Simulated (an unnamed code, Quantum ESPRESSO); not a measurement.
# Ag3SF (invented, antiperovskite type): band edges in two programs, part 5 of 5

Aim: do two plane-wave programs agree on the gap, masses and deformation potentials of Ag3SF (invented, antiperovskite type)?

Quantum ESPRESSO 7.5 and the unnamed code; DFT PBEsol, scalar-relativistic, plane waves, GBRV ultrasoft pseudopotentials (the session's first sound run).

So far, hole density-of-states mass at 300 K (m_e): step 5 (transport from the interpolated bands, Quantum ESPRESSO) 12.1; step 9 (unnamed code with numpy, PBEsol) 12.3. Also gap on the ground-state mesh (eV): 1.63 in steps 2, 7 and 8.

### 11. Zone-centre phonons and dielectric response, the unnamed code

The response to fields and displacements at Γ gives ε∞, the Born charges and the optical modes.

This step: DFT PBEsol, scalar-relativistic, plane waves, PAW (unnamed code).

input.yaml reads:

```yaml
crystal:
  lattice:
    - [4.643419268, 0.0, 0.0]
    - [0.0, 4.643419268, 0.0]
    - [0.0, 0.0, 4.643419268]
  atoms:
    - { symbol: F, position: [0.0, 0.0, 0.0] }
    - { symbol: S, position: [0.5, 0.5, 0.5] }
    - { symbol: Ag, position: [0.5, 0.5, 0.0] }
    - { symbol: Ag, position: [0.5, 0.0, 0.5] }
    - { symbol: Ag, position: [0.0, 0.5, 0.5] }
kpoints:
  mp_grid: { grid: [6, 6, 6] }
hamiltonian:
  xc: pbesol
scf:
  occupations: { method: fixed }
output:
  eigenvalues: true
phonons:
  method: dfpt
  dielectric: true
  rigid_motions: translations
```

Launch:

```sh
> dft run input.yaml --threads 4 --pin off --max-ram 9216MiB --backend cpu --events-out ev --progress --plain --runs-dir out
```

Numbers of over 12 decimals in the logs are rounded to 6 here.

Log:

```text
[...]
Crystal: 5 atoms, lattice volume = 100.118 Å³
Basis set: ecut = 420 eV, 1935 PW (Γ), exchange–correlation on 64×64×64 points (8 copies of the dense FFT grid, shifted against one another)
Bands: 42, of which v1, the nominal top of the filled ones, is band 35 counted from 1 (34 counted from 0)
Symmetry: 48 space group operations
k-points: 80 of 216 (irreducible under 2 space group operations, time reversal used)
[...]
SCF iter   1: F=—  HF=-24250.236090 eV  |F-HF|=—  |Δ(HF+E_count)|=         —  Δρ=1.35e-2  dr2=1.61e-1  ethr=1.77e-3  ⟨swp⟩=5.0  Hψ=11458  notcnv=0  defer=380
[...]
SCF iter  10: F=-24250.195676 eV  HF=-24250.195676 eV  |F-HF|=0.00e0  |Δ(HF+E_count)|=  8.37e-11  Δρ=1.00e-7  dr2=1.14e-11  ethr=1.00e-12  ⟨swp⟩=11.9  Hψ=18017  notcnv=0
SCF 1 converged in 10 iterations: F = -24250.195676 eV  dr2 = 1.14e-11
[...]
DFPT response loops at Γ: preconditioner auto → Resta (q_TF=auto, 2.570 Å⁻¹)  ε∞=6.1 (no band partly filled); β = 1.00, the filter's whole step (`scf.mixing.beta` (0.50) is not read by the response loops at its default; to damp them type it under 1.00, their step now; it binds the ground state too); Broyden in place of MSR1
── the response to a field inside a basis, on 6×6×6 k-points: an SCF that follows is theirs, and a resumed run solves both again ──
Bands: 36, of which v1, the nominal top of the filled ones, is band 35 counted from 1 (34 counted from 0)
k-points: 10 of 216
[...]
Eigensolver: Dense (10 Hₖ)
SCF iter   1: F=—  HF=-24250.138639 eV  |F-HF|=—  |Δ(HF+E_count)|=         —  Δρ=4.03e-4  dr2=3.81e-5  ethr=1.00e-1
[...]
SCF iter   5: F=-24250.138647 eV  HF=-24250.138647 eV  |F-HF|=4.23e-9  |Δ(HF+E_count)|=   5.06e-8  Δρ=5.32e-6  dr2=3.36e-8  ethr=2.44e-10
SCF 1 converged in 5 iterations: F = -24250.138647 eV  dr2 = 3.36e-8
[...]
WARN: field response: ε∞ stands inside a basis, on 6×6×6 points; the force constants stand on the 6×6×6 k-mesh, whose period is 13.37 times the interband length at k = (0.0000, -0.5000, -0.5000), direct gap 2.434 eV, under 14: take them and everything formed from them as unconverged, and compare with a denser kpoints.mp_grid
SCF converged after 10 iterations
Free energy (F): -24250.195676 eV
[...]
Internal energy: -24250.195676 eV  (E = F + TS)
E sigma→0 (E₀):  -24250.195676 eV
Fermi energy:    8.138885 eV
[...]
--- Band table (eV; the first three rows and the last of 80) ---
  k-point 0: bands = [... 31 lower, 5.8603, 7.3017, 7.3017, 7.3017, 9.7720, 11.8812, 11.8812, 15.8964, ... 3 higher]
  k-point 1: bands = [... 31 lower, 5.8750, 7.3069, 7.3414, 7.3414, 10.1643, 11.9449, 12.0516, 15.7857, ... 3 higher]
  k-point 2: bands = [... 31 lower, 6.2784, 7.3104, 7.4143, 7.4143, 10.5175, 12.1016, 12.8956, 15.3890, ... 3 higher]
  k-point 79: bands = [... 31 lower, 6.8946, 8.1104, 8.1104, 8.1104, 11.4662, 11.4662, 11.4662, 15.9632, ... 3 higher]
--- Phonons (Γ-DFPT): 4 representative perturbations + reference, on 80 of 216 k-points (Σ response iterations 13) ---
  k mesh reduced under 2 symmetry operations, with k and −k counted as one. Each operation leaves every solved perturbation unchanged. A smaller set is not considered because the run solves the response to a homogeneous field
  ASR residual: 6.920e-5 → 0.000e0 eV/Å²; symmetrization residual: 4.882e-6 eV/Å²
  ASR residual per site (eV/Å²): 6.92e-5 1.56e-5 6.09e-5 6.09e-5 6.09e-5
  Γ frequencies (cm⁻¹): -128.76 -128.76 -128.76 -62.54 -62.54 -62.54 -60.24 -60.24 -60.24 0.00 0.00 0.00 396.56 396.56 396.56
  ε∞ (high-frequency dielectric tensor):
        5.929610     0.000000     0.000000
        0.000000     5.929610     0.000000
        0.000000     0.000000     5.929610
  softest optical mode at Γ: -128.76 cm⁻¹; the repairs (sum rule, projections) moved no ω² at Γ by more than (1.43 cm⁻¹)²
  Born effective charges Z* (e; rows j = field, columns β = displacement):
    site 0:
        -1.75285    0.00000    0.00000
         0.00000   -1.75285    0.00000
         0.00000    0.00000   -1.75285
    site 1:
        -0.28745   -0.00000    0.00000
         0.00000   -0.28745    0.00000
        -0.00000    0.00000   -0.28745
    site 2:
         0.81421    0.00000    0.00000
        -0.00000    0.81421    0.00000
         0.00000    0.00000    0.41188
    site 3:
         0.81421   -0.00000   -0.00000
        -0.00000    0.41188    0.00000
        -0.00000    0.00000    0.81421
    site 4:
         0.41188    0.00000    0.00000
         0.00000    0.81421    0.00000
         0.00000    0.00000    0.81421
  Z* charge neutrality: 5.552e-3 e pre-enforcement
  solved inside a basis spanned on kpoints, on 6×6×6 k-points, its susceptibility summed on 10×10×10: ε∞ is read to err by 1.8e-2, Z* by 2.2e-2 e (field_mesh: kpoints solves on kpoints); Z* is corrected for what the basis lacks
  optical modes at Γ without the LO–TO term, one row a degenerate level:
      ω (cm⁻¹)  modes    IR ((D/Å)²/amu)
       -128.76      3            11.6146
        -62.54      3             0.5445
        -60.24      3             0.0000
        396.56      3             0.1721
  optical modes at Γ + LO–TO along q̂ = [1.0000, 0.0000, 0.0000]:
      ω (cm⁻¹)  modes    IR ((D/Å)²/amu)
       -128.76      2             7.7431
        -77.43      1             1.0146
        -62.54      2             0.3630
        -60.24      3             0.0000
          6.84      1             3.0275
        396.56      2             0.1147
        396.84      1             0.0684
  optical modes at Γ + LO–TO along q̂ = [0.0000, 1.0000, 0.0000]:
      ω (cm⁻¹)  modes    IR ((D/Å)²/amu)
       -128.76      2             7.7431
        -77.43      1             1.0146
        -62.54      2             0.3630
        -60.24      3             0.0000
          6.84      1             3.0275
        396.56      2             0.1147
        396.84      1             0.0684
  optical modes at Γ + LO–TO along q̂ = [0.0000, 0.0000, 1.0000]:
      ω (cm⁻¹)  modes    IR ((D/Å)²/amu)
       -128.76      2             7.7431
        -77.43      1             1.0146
        -62.54      2             0.3630
        -60.24      3             0.0000
          6.84      1             3.0275
        396.56      2             0.1147
        396.84      1             0.0684
```

The job ended after 72 s (4 threads of Arm Neoverse V1, shared host; peak memory 1.5 GiB; 4.5 min of CPU time).

Numbers from this step:

- VBM k: -0.5, 0, -0.5
- CBM k: 0, 0, 0
- ε static absent: unstable_at_gamma
- point group: m-3m

ε∞:

```
5.93 0.00 0.00
0.00 5.93 0.00
0.00 0.00 5.93
```

Born charge (rows field, columns displacement) (e), principal values of the symmetric part by kind of site:

```
atom  atoms with these values    low  middle   high   mean
  F1                        1  -1.75   -1.75  -1.75  -1.75
  S2                        1  -0.29   -0.29  -0.29  -0.29
 Ag3                        3   0.41    0.81   0.81   0.68
```

In full for Ag3:

```
0.81 0.00 0.00
0.00 0.81 0.00
0.00 0.00 0.41
```

Transverse modes. Infrared lines, with heights relative to the strongest:

```
position (cm⁻¹)  label  IR intensity ((D/A)^2/amu), degenerate modes summed, relative
           -129    T1u                                                            100
            -62    T1u                                                            4.7
            -60    T2u                                                            0.0
            397    T1u                                                            1.5
```

The ε∞ is isotropic, 5.93. Mean Born charge (rows field, columns displacement): F1 -1.75, S2 -0.29, Ag3 0.68 e.

### 12. What came out

| Quantity | Value |
| --- | --- |
| gap | 1.63 (Quantum ESPRESSO), 1.63 (unnamed code) eV |
| electron conductivity mass | 0.394 (Quantum ESPRESSO), 0.395 (unnamed code) mₑ |
| Seebeck, n-type 1e19 cm⁻³, 300 K | -188 (Quantum ESPRESSO), -188 (unnamed code) µV/K |
| Seebeck, p-type 1e19 cm⁻³, 300 K | 602 (Quantum ESPRESSO), 603 (unnamed code) µV/K |
| volume deformation potential of the gap | -4.96 (Quantum ESPRESSO), -4.97 (unnamed code) eV |
| pressure coefficient of the gap | 76.5 (Quantum ESPRESSO), 76.8 (unnamed code) meV/GPa |
| bulk modulus | 64.9 (Quantum ESPRESSO), 64.7 (unnamed code) GPa |
| C44 | -6.6 (Quantum ESPRESSO), -6.5 (unnamed code) GPa |

In words: The gaps differ by 7 meV. Among the quantities of the table that exceed 0.2 in their units, and the masses, the largest relative difference is in the C44 (1.5 %), and the median over these 8 is 0.2 %. The programs use different potentials, which explains part of the differences. Potentials of a single edge depend on each program's reference level, so only differences of edges are ranked here. The runs shown took, of CPU time, 5.7 min in the unnamed code, on shared hosts. The structure was relaxed in Quantum ESPRESSO beforehand. The strained runs behind the potentials are not shown. Semilocal functionals usually give gaps that are too small, and light masses that are too light along with them. Spin–orbit coupling is left out, which can shift and split bands of the heavier elements. The structure was built on a prototype and is not known to exist; its stability against other structures was not tested. A zone-centre mode is imaginary: this structure is unstable and would distort. An elastic constant combination is negative: this structure is mechanically unstable. Heavy hole masses rest on level differences of a few meV, which the changing plane-wave count disturbs at this cutoff; they can be off by a quarter.

[Launcher and loader lines and one remark on files are left out of these logs.]

[Logs are printed without paths, hosts, clocks, repeated set-up lines and the standing remarks that a program may print on its own settings, such as how far it seeks lower states.]

[Hosts, paths, dates, database ids (printed as entryN), source tags and the programs' standing remarks are cut or masked in the printed files.]
